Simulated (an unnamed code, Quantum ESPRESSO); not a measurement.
# Screening and band shifts of honeycomb SiC, 1 layer, part 2 of 6

Aim: how honeycomb SiC, 1 layer screens a field along its normal, and what the field does to its bands.

Quantum ESPRESSO 7.5; plane-wave DFT, RPBE, GBRV ultrasoft pseudopotentials made under PBE; geometry and cross-check by the unnamed code with PAW datasets.

So far: The structure; Geometry from the unnamed code.

## (3) SCF with pw.x: no field

The zero-field run is the reference. tefield and dipfield are on already, so that all runs share k-points and boundary.

Level of this step: plane-wave DFT, RPBE, GBRV ultrasoft pseudopotentials made under PBE (Quantum ESPRESSO 7.5). input_dft overrides the functional of the files.

Input file f0.in:

```
&control
  prefix = 'f0'
  outdir = './out'
  pseudo_dir = './pseudo'
  calculation = 'scf'
  tprnfor = .true.
  tefield = .true.
  dipfield = .true.
/
&system
  ibrav = 0
  nat = 2
  ntyp = 2
  ecutwfc = 40
  ecutrho = 200
  input_dft = 'rpbe'
  occupations = 'smearing'
  smearing = 'fd'
  degauss = 0.004
  edir = 3
  emaxpos = 0.97
  eopreg = 0.04
  eamp = 0.0
/
&electrons
  conv_thr = 1e-09
  mixing_beta = 0.4
  electron_maxstep = 120
  mixing_mode = 'plain'
/
ATOMIC_SPECIES
  C   12.0110  c_pbe_v1.2.uspp.F.UPF
  Si  28.0850  si_pbe_v1.uspp.F.UPF
CELL_PARAMETERS angstrom
  3.09662585152473 0.00000000000000 0.00000000000000
  -1.54831292576236 2.68175665343603 -0.00000000000000
  0.00000000000000 -0.00000000000000 17.00000000000000
ATOMIC_POSITIONS crystal
  C   0.666666666667 0.333333333333 0.499999292395
  Si  0.333333333333 0.666666666667 0.500000707605
K_POINTS automatic
  12 12 1 0 0 0
```

Started as:

```sh
> OMP_NUM_THREADS=1 mpirun -n 2 pw.x -nk 2 -in f0.in > f0.out
```

The log of the run:

```text
Program PWSCF v.7.5 starts
[citation notice left out]

     Parallel version (MPI & OpenMP), running on       2 processor cores
     Number of MPI processes:                 2
     Threads/MPI process:                     1

     MPI processes distributed on     1 nodes
[...]
Current dimensions of program PWSCF are:
     Max number of different atomic species (ntypx) = 10
     Max number of k-points (npk) =  40000
     Max angular momentum in pseudopotentials (lmaxx) =  4
     Presently no symmetry can be used with electric field

     IMPORTANT: XC functional enforced from input :
     Exchange-correlation= RPBE
                           (   1   4  44   4   0   0   0)
     Any further DFT definition will be discarded
     Please, verify this is what you really want

     K-points division:     npool     =       2
     Subspace diagonalization in iterative solution of the eigenvalue problem:
     a serial algorithm will be used

     G-vector sticks info
     --------------------
     sticks:   dense  smooth     PW     G-vecs:    dense   smooth      PW
     Sum         475     379    121                45535    32583    6435

     Using Slab Decomposition

     bravais-lattice index     =            0
     lattice parameter (alat)  =       5.8518  a.u.
     unit-cell volume          =     952.6944 (a.u.)^3
     number of atoms/cell      =            2
     number of atomic types    =            2
     number of electrons       =         8.00
     number of Kohn-Sham states=            8
     kinetic-energy cutoff     =      40.0000  Ry
     charge density cutoff     =     200.0000  Ry
     scf convergence threshold =      1.0E-09
     mixing beta               =       0.4000
     number of iterations used =            8  plain     mixing
     Exchange-correlation= RPBE
                           (   1   4  44   4   0   0   0)

     celldm(1)=   5.851775  celldm(2)=   0.000000  celldm(3)=   0.000000
     celldm(4)=   0.000000  celldm(5)=   0.000000  celldm(6)=   0.000000

     crystal axes: (cart. coord. in units of alat)
               a(1) = (   1.000000   0.000000   0.000000 )
               a(2) = (  -0.500000   0.866025  -0.000000 )
               a(3) = (   0.000000  -0.000000   5.489846 )

     reciprocal axes: (cart. coord. in units 2 pi/alat)
               b(1) = (  1.000000  0.577350  0.000000 )
               b(2) = ( -0.000000  1.154701  0.000000 )
               b(3) = ( -0.000000  0.000000  0.182154 )

     PseudoPot. # 1 for C  read from file:
     ./pseudo/c_pbe_v1.2.uspp.F.UPF
     Pseudo is Ultrasoft + core correction, Zval =  4.0
     Generated by new atomic code, or converted to UPF format
     Using radial grid of  721 points,  4 beta functions with:
                l(1) =   0
                l(2) =   0
                l(3) =   1
                l(4) =   1
     Q(r) pseudized with  8 coefficients,  rinner =    1.100   1.100   1.100

     PseudoPot. # 2 for Si read from file:
     ./pseudo/si_pbe_v1.uspp.F.UPF
     Pseudo is Ultrasoft + core correction, Zval =  4.0
     Generated by new atomic code, or converted to UPF format
     Using radial grid of  899 points,  6 beta functions with:
                l(1) =   0
                l(2) =   0
                l(3) =   1
                l(4) =   1
                l(5) =   2
                l(6) =   2
     Q(r) pseudized with  8 coefficients,  rinner =    0.900   0.900   0.900
                                                       0.900   0.900

     atomic species   valence    mass     pseudopotential
     C                 4.00    12.01100     C ( 1.00)
     Si                4.00    28.08500     Si( 1.00)

     No symmetry found

   Cartesian axes

     site n.     atom                  positions (alat units)
         1        C      tau(   1) = (   0.5000000   0.2886751   2.7449193  )
         2        Si     tau(   2) = (  -0.0000000   0.5773503   2.7449270  )

     number of k points=    74  Fermi-Dirac smearing, width (Ry)=  0.0040
                       cart. coord. in units 2pi/alat
        k(    1) = (   0.0000000   0.0000000   0.0000000), wk =   0.0138889
        k(    2) = (   0.0000000   0.0962250   0.0000000), wk =   0.0277778
        k(    3) = (   0.0000000   0.1924501   0.0000000), wk =   0.0277778
        k(    4) = (   0.0000000   0.2886751   0.0000000), wk =   0.0277778
        k(    5) = (   0.0000000   0.3849002   0.0000000), wk =   0.0277778
        k(    6) = (   0.0000000   0.4811252   0.0000000), wk =   0.0277778
        k(    7) = (   0.0000000  -0.5773503   0.0000000), wk =   0.0138889
        k(    8) = (   0.0833333   0.0481125   0.0000000), wk =   0.0277778
        k(    9) = (   0.0833333   0.1443376   0.0000000), wk =   0.0277778
        k(   10) = (   0.0833333   0.2405626   0.0000000), wk =   0.0277778
[...]
k(   74) = (  -0.5000000  -0.8660254   0.0000000), wk =   0.0138889

     Dense  grid:    45535 G-vectors     FFT dimensions: (  27,  27, 150)

     Smooth grid:    32583 G-vectors     FFT dimensions: (  24,  24, 135)

     Initial potential from superposition of free atoms

     starting charge       7.9993, renormalised to       8.0000

     negative rho (up, down):  4.249E-04 0.000E+00

     Adding external electric field

     Computed dipole along edir(3) :
        Dipole               -0.0000 Ry au,         -0.0000 Debye
        Dipole field         -0.0000 Ry au,

        Potential amp.        0.0000 Ry
        Total length         30.8403 bohr

     Starting wfcs are    8 randomized atomic wfcs

     Self-consistent Calculation

     iteration #  1     ecut=    40.00 Ry     beta= 0.40
     Davidson diagonalization with overlap
     ethr =  1.00E-02,  avg # of iterations =  5.5

     negative rho (up, down):  3.606E-04 0.000E+00

     Adding external electric field

     Computed dipole along edir(3) :
        Dipole                0.0000 Ry au,          0.0000 Debye
        Dipole field          0.0000 Ry au,

        Potential amp.       -0.0000 Ry
        Total length         30.8403 bohr

     total energy              =     -20.92569496 Ry
     estimated scf accuracy    <       0.71125924 Ry

     iteration #  2     ecut=    40.00 Ry     beta= 0.40
[...]
negative rho (up, down):  3.962E-04 0.000E+00

[...]
Dipole                0.0000 Ry au,          0.0001 Debye
[...]
total energy              =     -21.06446304 Ry
     estimated scf accuracy    <       0.01967463 Ry

     iteration #  3     ecut=    40.00 Ry     beta= 0.40
[...]
negative rho (up, down):  4.702E-04 0.000E+00

[...]
Dipole               -0.0000 Ry au,         -0.0001 Debye
[...]
total energy              =     -21.06590249 Ry
     estimated scf accuracy    <       0.00626216 Ry

     iteration #  4     ecut=    40.00 Ry     beta= 0.40
[...]
negative rho (up, down):  4.736E-04 0.000E+00

[...]
Dipole                0.0000 Ry au,          0.0001 Debye
[...]
total energy              =     -21.06665053 Ry
     estimated scf accuracy    <       0.00039499 Ry

     iteration #  5     ecut=    40.00 Ry     beta= 0.40
[...]
negative rho (up, down):  4.805E-04 0.000E+00

[...]
Dipole               -0.0001 Ry au,         -0.0003 Debye
[...]
total energy              =     -21.06664748 Ry
     estimated scf accuracy    <       0.00014386 Ry

     iteration #  6     ecut=    40.00 Ry     beta= 0.40
[...]
negative rho (up, down):  4.868E-04 0.000E+00

[...]
Dipole                0.0000 Ry au,          0.0001 Debye
[...]
total energy              =     -21.06668375 Ry
     estimated scf accuracy    <       0.00001647 Ry

     iteration #  7     ecut=    40.00 Ry     beta= 0.40
[...]
negative rho (up, down):  4.907E-04 0.000E+00

[...]
Dipole               -0.0001 Ry au,         -0.0002 Debye
[...]
total energy              =     -21.06668531 Ry
     estimated scf accuracy    <       0.00000218 Ry

     iteration #  8     ecut=    40.00 Ry     beta= 0.40
[...]
negative rho (up, down):  4.928E-04 0.000E+00

[...]
Dipole                0.0000 Ry au,          0.0001 Debye
[...]
total energy              =     -21.06668613 Ry
     estimated scf accuracy    <       0.00000009 Ry

     iteration #  9     ecut=    40.00 Ry     beta= 0.40
[...]
negative rho (up, down):  4.938E-04 0.000E+00

[...]
Dipole                0.0000 Ry au,          0.0000 Debye
[...]
total energy              =     -21.06668610 Ry
     estimated scf accuracy    <       0.00000008 Ry

     iteration # 10     ecut=    40.00 Ry     beta= 0.40
[...]
negative rho (up, down):  4.944E-04 0.000E+00

[...]
Dipole                0.0000 Ry au,          0.0000 Debye
[...]
total energy              =     -21.06668612 Ry
     estimated scf accuracy    <          1.7E-09 Ry

     iteration # 11     ecut=    40.00 Ry     beta= 0.40
[...]
negative rho (up, down):  4.948E-04 0.000E+00

[...]
Dipole                0.0000 Ry au,          0.0000 Debye
[...]
total energy              =     -21.06668612 Ry
     estimated scf accuracy    <          1.5E-09 Ry

     iteration # 12     ecut=    40.00 Ry     beta= 0.40
[...]
negative rho (up, down):  4.954E-04 0.000E+00

[...]
Dipole                0.0000 Ry au,          0.0000 Debye
[...]
End of self-consistent calculation

          k = 0.0000 0.0000 0.0000 (  4031 PWs)   bands (ev):

   -16.4858  -6.5485  -4.1560  -4.1560   0.2479   1.7075   1.8597   3.1195

          k = 0.0000 0.0962 0.0000 (  4023 PWs)   bands (ev):

   -16.3719  -6.4294  -4.6546  -4.2914   0.4328   1.8399   2.0123   3.2912

          k = 0.0000 0.1925 0.0000 (  4038 PWs)   bands (ev):

   -16.0342  -6.0759  -5.8518  -4.6270   0.8705   2.2170   2.4298   3.3131

          k = 0.0000 0.2887 0.0000 (  4046 PWs)   bands (ev):

   -15.4867  -7.3228  -5.5030  -5.0241   1.3395   2.5569   2.7649   3.3585

          k = 0.0000 0.3849 0.0000 (  4082 PWs)   bands (ev):

   -14.7654  -8.8055  -5.3704  -4.7506   1.3814   1.6094   3.2110   4.1674

          k = 0.0000 0.4811 0.0000 (  4088 PWs)   bands (ev):

   -13.9821 -10.0790  -5.5995  -3.9436   0.3704   1.1715   4.2600   5.3453

[...]
the Fermi energy is    -1.4317 ev

!    total energy              =     -21.06668611 Ry
     estimated scf accuracy    <          2.1E-11 Ry
     smearing contrib. (-TS)   =      -0.00000000 Ry
     internal energy E=F+TS    =     -21.06668611 Ry

     The total energy is F=E-TS. E is the sum of the following terms:
     one-electron contribution =    -111.41687113 Ry
     hartree contribution      =      57.20856022 Ry
     xc contribution           =      -7.98639583 Ry
     ewald contribution        =      41.12802063 Ry
     electric field correction =       0.00000000 Ry

     convergence has been achieved in  12 iterations

     negative rho (up, down):  4.954E-04 0.000E+00

     Forces acting on atoms (cartesian axes, Ry/au):

     atom    1 type  1   force =     0.00000002   -0.00000004    0.00000530
     atom    2 type  2   force =    -0.00000002    0.00000004   -0.00000530

     Total force =     0.000007     Total SCF correction =     0.000000

[...]
=------------------------------------------------------------------------------=
   JOB DONE.
=------------------------------------------------------------------------------=
[...]
```

Read from the output:

```
free energy                          : -286.6269 eV
Fermi energy                         : -1.432 eV
dipole along the normal              : 0 e·Å
valence top, on the run's zero       : -2.818 eV
conduction bottom, on the run's zero : -0.2344 eV
gap by band count                    : 2.583 eV
```

The run needed 12 iterations to bring the estimated error under 1e-09 Ry.

## (4) Potential by pp.x

plot_num = 11 writes the bare and Hartree potential. It leaves out exchange and correlation, which fade slowly, so it flattens close to the surface.

Input file f0.pot.in:

```
&inputpp
  prefix = 'f0'
  outdir = './out'
  filplot = 'f0.pot.dat'
  plot_num = 11
/
```

Started as:

```sh
> OMP_NUM_THREADS=1 mpirun -n 2 pp.x -in f0.pot.in > f0.pot.out
```

This step gave:

```
slope of the potential above                                          : 2.79e-5 eV/Å
upper vacuum line continued to the top atoms, over the valence top    : 4.946 eV
slope of the potential below                                          : -2.51e-5 eV/Å
lower vacuum line continued to the bottom atoms, over the valence top : 4.946 eV
vacuum level at the upper face over the valence top of the mesh       : 4.946 eV
vacuum level at the lower face over the valence top of the mesh       : 4.946 eV
```

The vacuum is flat to 0.1 meV/Å, so its level is well defined. Inside the slab the curve depends on the local part of the pseudopotentials; only the vacuum level has a meaning of its own.

(Continued in part 3 of 6.)

[Logs are printed without paths, hosts, clocks, repeated set-up lines and the standing remarks that a program may print on its own settings, such as how far it seeks lower states.]

[Hosts, paths, dates, database ids (printed as entryN), source tags and the programs' standing remarks are cut or masked in the printed files.]

[Maps of the electrostatic potential energy from the unnamed code leave out the sawtooth potential of an applied field or a dipole correction, so their vacuum need not be flat; planar profiles and work functions include it.]
